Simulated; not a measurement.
# A bimetallic surface: V on Al(110), three quarters in the top layer, both faces, part 4 of 6

Aim: core-level shifts, shell centres and work function of V on Al(110), three quarters in the top layer, both faces.

DFT, PBE, plane-wave PAW, default files, scalar-relativistic.

So far, work function, upper face (eV): step 2 (the clean face) 3.90; step 3 (spin polarised, 24 atoms) 3.91.

In doubt: warnings of the run leave room for a lower electronic state, so energies may not be the lowest and differences between runs may mislead.

## Step 4: Layer-resolved bands, DOS and potential (continued)

Shapes are the site's partial DOS without matrix elements, which overweights lines from ligand s bands. The intensity by emission energy less the core level's binding energy, zero at the Fermi level; read off at these points; values in % of the unpolarised maximum:

```
emission energy less the core level's binding energy (eV)  V L-alpha  Al K-beta  Al K-beta, E along x  Al K-beta, E along y  Al K-beta, E along z  Al L2,3
                                                   -12.00     0.0859       1.45                  1.48                  1.53                  1.35     1.08
                                                   -11.50     0.0962       1.91                  1.93                  2.01                  1.79     1.63
                                                   -11.00      0.109       2.79                  2.78                  2.90                  2.70     3.08
                                                   -10.50      0.129       5.08                  4.88                  5.10                  5.27     12.1
                                                   -10.00      0.164       10.1                  10.1                  10.6                  9.64     38.7
                                                    -9.50      0.212       15.2                  16.7                  17.4                  11.6     39.8
                                                    -9.00      0.278       20.1                  22.2                  23.0                  15.2     39.5
                                                    -8.50      0.382       27.4                  27.6                  28.9                  25.7     56.8
                                                    -8.00      0.519       33.0                  33.6                  34.6                  31.0     63.0
                                                    -7.50      0.702       36.5                  38.3                  40.3                  30.9     63.5
                                                    -7.00      0.964       40.2                  42.9                  45.6                  32.3     66.3
                                                    -6.50       1.33       44.7                  46.4                  49.4                  38.4     72.5
                                                    -6.00       1.79       49.8                  49.9                  54.6                  45.0     85.6
                                                    -5.50       2.44       53.5                  54.0                  60.5                  45.9     97.3
                                                    -5.00       3.25       56.3                  56.9                  65.9                  46.2     94.0
                                                    -4.50       4.32       60.9                  60.5                  72.1                  50.1     90.0
                                                    -4.00       6.06       68.3                  69.7                  74.9                  60.3     89.4
                                                    -3.50       8.57       75.7                  73.4                  78.6                  75.1     82.7
                                                    -3.00       12.4       84.9                  87.9                  76.5                  90.4     88.4
                                                    -2.50       19.1       91.0                  96.9                  76.5                  99.4     82.3
                                                    -2.22       25.6       94.0                  99.8                  78.5                   104     89.1
                                                    -2.00       32.6       96.0                  98.3                  79.2                   111     92.6
                                                    -1.50       54.7       99.9                  92.9                  80.1                   126     82.8
                                                    -1.42       58.7      100.0                  91.6                  81.2                   127     79.1
                                                    -1.00       86.2       97.6                  82.5                  85.0                   125     64.0
                                                    -0.62       99.7       87.9                  76.4                  78.4                   108     56.1
                                                    -0.50       97.2       84.0                  75.2                  75.4                   100     54.5
                                                     0.00       49.1       48.8                  45.4                  44.0                  52.6     30.0
                                                     0.50       6.99       13.0                  12.0                  11.7                  14.4    0.859
                                                     1.00       2.78       6.19                  5.77                  5.58                  6.97    0.592
```

Recipe: projected DOS times atomic cross section and asymmetry factor (unpolarised light, 54.7° from the beam), occupied states only, Fermi edge at 20 K, a Lorentzian width of 0.1 eV growing by 0.03 eV per eV of binding energy, and a resolution of 0.1 eV. Each atom is damped by exp[−depth/(λ cos θ)], θ = 75° from the normal, λ from the universal curve. Curves are cut 10 eV under the photon energy, above any shell that the free atom's threshold puts out of reach, or at the lower edge of the window: 11.2 eV at 21.2 eV, 12.2 eV at 40.8 eV, 12.2 eV at 400 eV, 12.2 eV at 1486.7 eV and 12.2 eV at 9251.7 eV. A star in tables and legends marks shells that hold the states left over by the projection (1.4 % of the filled ones), a stand-in for orbitals that the files don't project on. Matrix elements of the solid and inelastic losses aren't modelled, nor non-dipole terms, which matter above 3 keV.

Share of each shell in the spectrum's area (%), by photon energy:

```
shell  21.2 eV  40.8 eV  400 eV  1486.7 eV  9251.7 eV
Al 3s      3.4      1.9    14.6       48.9       74.9
Al 3p      3.3      2.7    11.1       12.0        3.3
 V 4s      0.5      0.4     2.1        7.4       18.8
 V 3d     92.6     95.0    71.7       30.9        2.5
```

Cross sections used, in Mb an electron:

```
shell  21.2 eV  40.8 eV  400 eV  1486.7 eV  9251.7 eV
Al 3s     0.15     0.15  0.0054     3.5e-4     2.9e-6
Al 3p    0.070     0.10  0.0019     4.0e-5     5.9e-8
 V 4s    0.075    0.061  0.0029     2.5e-4     3.8e-6
 V 3d      2.0      1.9   0.013     1.4e-4     6.8e-8
```

Regions along c: top from 12.0 to 18.1 Å, middle from 9.1 to 12.0 Å.

The largest force component on a free atom is 0.020 eV/Å, so the atoms are at rest for these settings too. At the Fermi level the DOS is 19.77 states/eV a cell, and on the broadened curves V 3d holds 56 % of the total there.

## Step 5: Core levels by total-energy differences

Core levels are what XPS measures. Each chosen atom gets a core hole in a self-consistent pass of its own.

input.yaml reads:

```yaml
crystal:
  lattice:
    - [8.08, 0.0, 0.0]
    - [0.0, 5.713422792, 0.0]
    - [0.0, 0.0, 21.14177849]
  atoms:
    - { symbol: V, position: [-0.0011324328, -0.0002851625, 0.6568471928], spin: 2.0 }
    - { symbol: V_h, position: [0.5006986078, -0.0001653222, 0.6574128315], spin: 2.0 }
    - { symbol: V_h, position: [-0.0013789378, 0.4999121051, 0.6560358882], spin: 2.0 }
    - { symbol: Al_h, position: [0.5001113986, 0.4994827284, 0.6673249373] }
    - { symbol: Al, position: [0.2485833531, 0.2477216757, 0.606420198] }
    - { symbol: Al, position: [0.7511184943, 0.2478789908, 0.6043802129] }
    - { symbol: Al, position: [0.2480083538, 0.752143187, 0.6060542133] }
    - { symbol: Al_h, position: [0.7507512397, 0.7516164836, 0.6058004949] }
    - { symbol: Al_h, position: [0.0, 0.0, 0.533780405] }
    - { symbol: Al, position: [0.5, 0.0, 0.533780405] }
    - { symbol: Al, position: [0.0, 0.5, 0.533780405] }
    - { symbol: Al, position: [0.5, 0.5, 0.533780405] }
    - { symbol: Al_h, position: [0.25, 0.25, 0.466219595] }
    - { symbol: Al, position: [0.75, 0.25, 0.466219595] }
    - { symbol: Al, position: [0.25, 0.75, 0.466219595] }
    - { symbol: Al, position: [0.75, 0.75, 0.466219595] }
    - { symbol: Al, position: [0.0014166469, 0.0022783243, 0.393579802] }
    - { symbol: Al, position: [0.4988815057, 0.0021210092, 0.3956197871] }
    - { symbol: Al, position: [0.0019916462, 0.497856813, 0.3939457867] }
    - { symbol: Al, position: [0.4992487603, 0.4983835164, 0.3941995051] }
    - { symbol: V, position: [0.2511324328, 0.2502851625, 0.3431528072], spin: 2.0 }
    - { symbol: V, position: [0.7493013922, 0.2501653222, 0.3425871685], spin: 2.0 }
    - { symbol: V, position: [0.2513789378, 0.7500878949, 0.3439641118], spin: 2.0 }
    - { symbol: Al, position: [0.7498886014, 0.7505172716, 0.3326750627] }
magnetization:
  spin_polarized: true
kpoints:
  mp_grid: { grid: [6, 8, 1] }
scf:
  occupations: { method: fermi_dirac, width: 0.05 }
  n_extra_bands: 18
hamiltonian:
  xc: pbe
  pseudopotentials: { kind: paw }
output:
  forces: true
  write_potential: true
  volumetric_format: []
  core_levels: { shells: { Al_h: "2p", V_h: "2p" }, counted_from: fermi_level }
```

Command:

```sh
> dft run input.yaml --threads 4 --pin off --max-ram 14336MiB --backend cpu --events-out ev --progress --plain --runs-dir out
```

Numbers of over 12 decimals in the logs are rounded to 6 here.

Log:

```text
Warning: the band count 84 (scf.n_extra_bands) hosts the net moment |M| = 12.0000 μB (N_el = 132) but caps the reachable moment at 2·n_bands − N_el = 36.0000 μB, below the 96 bands that the automatic rule leaves for it — a moment growing past the seed, or the majority channel's smearing tail, pins there with fewer empty majority states than that count leaves; raise or omit scf.n_extra_bands unless the cap is intended
scf.n_extra_bands = 18 over 66 filled bands (N_el = 132.0): the run solves 84 bands
Engine: dft, aarch64-unknown-linux-gnu
Pseudopotentials: kind: paw
Pseudopotential: V, paw, valence charge 13, recommended cutoff 420 eV (normal), V.paw
Pseudopotential: Al, paw, valence charge 3, recommended cutoff 420 eV (normal), Al.paw
Functional definition: PBE
  parameter kappa = 0.804
  parameter beta = 0.066725
  exchange = pbe_x(kappa = kappa, mu = beta*pi^2/3)
  correlation = pbe_c(beta = beta)
Crystal: 24 atoms, lattice volume = 975.999 Å³
Basis set: ecut = 420 eV, 19159 PW (Γ), exchange–correlation on 120×80×288 points (8 copies of the dense FFT grid, shifted against one another)
Bands: 84, of which v1, the nominal top of the filled ones, is band 66 counted from 1 (65 counted from 0)
Symmetry: 1 space group operations
Space group: P1 (ITA 1), of the structure as read, at distance tolerance 9.9e-5 Å
Magnetic group: BNS 1.1 (UNI 1), of the structure as read, at distance tolerance 9.9e-5 Å
k-points: 26 of 48 (time reversal used)
Non-local potential: V, projectors of the file, l = 0: 3, l = 1: 2, l = 2: 3, l = 3: 1
Non-local potential: Al, projectors of the file, l = 0: 2, l = 1: 2, l = 2: 1
PAW form: soft (Blöchl's): semilocal exchange-correlation on the pseudo side does not see the compensation charge
PAW one-centre angular grid: V, 590 points (default); XC on 64 Gauss nodes
PAW one-centre angular grid: Al, 110 points (default); XC on 64 Gauss nodes
Initial density: superposition of atomic densities (neutral atoms: chi_scale 0, normalization atom)
Starting moments: Σ|m| = 12 μB on 6 of 24 sites
Initial wavefunctions: pseudopotential atomic-orbital guess
Functional: x = pbe(κ = 0.804, μ = 0.219515), c = pbe(β = 0.066725)
SCF iter   1: F=—  HF=-27146.037848 eV  |F-HF|=—  |Δ(HF+E_count)|=         —  Δρ=2.15e-2 (↑1.60e-2 ↓2.15e-2)  dr2=3.81e1  dr2_m=6.99e-1  M=11.712 μB ∫|m|=12.782 μB  β_m=0.30  ethr=3.10e-3  ⟨swp⟩=9.6  Hψ=22093  notcnv=0
preconditioner: auto → LDOS  [metal: Δε(μ)=0.002 eV  Ē_g=4.140 eV  σ=0.050 eV  W_gap=0.01  n_scr=122 (ndim 8)  ℏωp=10.9 eV  f_vac=0.467  D(μ)=21.77/eV (n_scr^D=142)]
spin=Collinear: LDOS preconditioning applied to the charge; magnetization (m = ρ↑ − ρ↓) channel mixes plain (no charge-response kernel on spin).
[...]
SCF iter   6: F=—  HF=-27138.780206 eV  |F-HF|=—  |Δ(HF+E_count)|=   1.30e-2  Δρ=6.84e-4 (↑6.84e-4 ↓3.79e-4)  dr2=2.14e-2  dr2_m=9.61e-4  M=13.771 μB ∫|m|=15.355 μB  β_m=0.30  ethr=3.92e-5  ⟨swp⟩=2.7  Hψ=8006  notcnv=0  defer=56
Mixer restart at iter 6: flushing history
spin-set hold released at iteration 6 (site moments contracting): the magnetisation degrees of freedom join the quasi-Newton model from the next iteration; the mixer history was flushed
SCF iter   7: F=—  HF=-27138.783672 eV  |F-HF|=—  |Δ(HF+E_count)|=   3.47e-3  Δρ=5.29e-4 (↑5.29e-4 ↓2.98e-4)  dr2=1.23e-2  dr2_m=5.87e-4  M=13.761 μB ∫|m|=15.345 μB  β_m=0.65  ethr=1.62e-5  ⟨swp⟩=1.0  Hψ=4341  notcnv=0  defer=55
SCF iter   8: F=—  HF=-27138.789612 eV  |F-HF|=—  |Δ(HF+E_count)|=   5.94e-3  Δρ=3.25e-4 (↑3.25e-4 ↓2.03e-4)  dr2=9.82e-4  dr2_m=5.59e-4  M=13.722 μB ∫|m|=15.305 μB  β_m=0.82  ethr=9.30e-6  ⟨swp⟩=2.2  Hψ=7310  notcnv=0  defer=55
SCF iter   9: F=—  HF=-27138.790048 eV  |F-HF|=—  |Δ(HF+E_count)|=   4.36e-4  Δρ=1.45e-4 (↑1.45e-4 ↓6.75e-5)  dr2=3.13e-4  dr2_m=6.90e-5  M=13.701 μB ∫|m|=15.282 μB  β_m=0.91  ethr=7.44e-7  ⟨swp⟩=3.3  Hψ=8869  notcnv=0  defer=55
SCF iter  10: F=—  HF=-27138.790063 eV  |F-HF|=—  |Δ(HF+E_count)|=   1.51e-5  Δρ=6.89e-5 (↑6.89e-5 ↓3.72e-5)  dr2=7.81e-5  dr2_m=1.32e-5  M=13.686 μB ∫|m|=15.265 μB  β_m=0.86  ethr=2.37e-7  ⟨swp⟩=2.1  Hψ=7567  notcnv=0  defer=55
SCF iter  11: F=—  HF=-27138.790113 eV  |F-HF|=—  |Δ(HF+E_count)|=   4.94e-5  Δρ=3.39e-5 (↑3.39e-5 ↓1.92e-5)  dr2=8.53e-6  dr2_m=5.70e-6  M=13.683 μB ∫|m|=15.261 μB  β_m=0.93  ethr=5.92e-8  ⟨swp⟩=3.0  Hψ=8697  notcnv=0  defer=53
SCF iter  12: F=—  HF=-27138.790120 eV  |F-HF|=—  |Δ(HF+E_count)|=   7.64e-6  Δρ=1.90e-5 (↑1.90e-5 ↓1.50e-5)  dr2=9.19e-6  dr2_m=8.60e-7  M=13.675 μB ∫|m|=15.253 μB  β_m=0.85  ethr=6.46e-9  ⟨swp⟩=2.5  Hψ=8019  notcnv=0  defer=53
SCF iter  13: F=—  HF=-27138.790122 eV  |F-HF|=—  |Δ(HF+E_count)|=   1.03e-6  Δρ=1.09e-5 (↑1.09e-5 ↓5.40e-6)  dr2=1.26e-6  dr2_m=4.65e-7  M=13.672 μB ∫|m|=15.249 μB  β_m=0.86  ethr=6.46e-9  ⟨swp⟩=2.8  Hψ=8831  notcnv=0  defer=53
SCF iter  14: F=—  HF=-27138.790122 eV  |F-HF|=—  |Δ(HF+E_count)|=   1.89e-7  Δρ=5.38e-6 (↑5.38e-6 ↓2.18e-6)  dr2=3.72e-7  dr2_m=1.09e-7  M=13.671 μB ∫|m|=15.248 μB  β_m=0.93  ethr=9.58e-10  ⟨swp⟩=2.2  Hψ=7533  notcnv=0  defer=53
SCF iter  15: F=—  HF=-27138.790122 eV  |F-HF|=—  |Δ(HF+E_count)|=   7.92e-8  Δρ=4.31e-6 (↑4.31e-6 ↓1.14e-6)  dr2=2.64e-7  dr2_m=4.37e-8  M=13.671 μB ∫|m|=15.248 μB  β_m=0.85  ethr=2.82e-10  ⟨swp⟩=2.5  Hψ=7338  notcnv=0  defer=53
SCF iter  16: F=-27138.790122 eV  HF=-27138.790122 eV  |F-HF|=3.81e-9  |Δ(HF+E_count)|=   1.14e-9  Δρ=7.02e-7 (↑7.02e-7 ↓5.18e-7)  dr2=8.21e-9  dr2_m=1.86e-9  M=13.671 μB ∫|m|=15.247 μB  ethr=7.58e-11  ⟨swp⟩=23.4  Hψ=40256  notcnv=0
SCF 1 converged in 16 iterations: F = -27138.790122 eV  dr2 = 8.21e-9
[...]
WARN: The output density's exchange-correlation potential varies sharply where the density is thin. Do not read a vacuum level from v_tot or v_xc, or from such a field of the output density. On a cell that repeats whose density bears no net charge and no dipole along the vacuum's axis use v_es (v_loc + v_h of the components); under efield.dipole_correction with no amplitude use v_es + v_field, which holds any externa [...]
── core hole 1/6: 2p of V_h 1 ──
── 2p of V_h 1: 511.472 eV over the cell without the hole, in 15 iterations ──
── core hole 2/6: 2p of V_h 2 ──
```

The job ended after 69 min (4 threads of Arm Neoverse V1, shared host; peak memory 8 GiB).

The run was cut off at the time limit after its SCF loop had closed; no result of it is taken.

[end of part 4 of 6]

[Logs are printed without paths, hosts, clocks, repeated set-up lines and the standing remarks that a program may print on its own settings, such as how far it seeks lower states.]

[Hosts, paths, dates, database ids (printed as entryN), source tags and the programs' standing remarks are cut or masked in the printed files.]

[Maps of the electrostatic potential energy from the program leave out the sawtooth potential of an applied field or a dipole correction, so their vacuum need not be flat; work functions include it.]
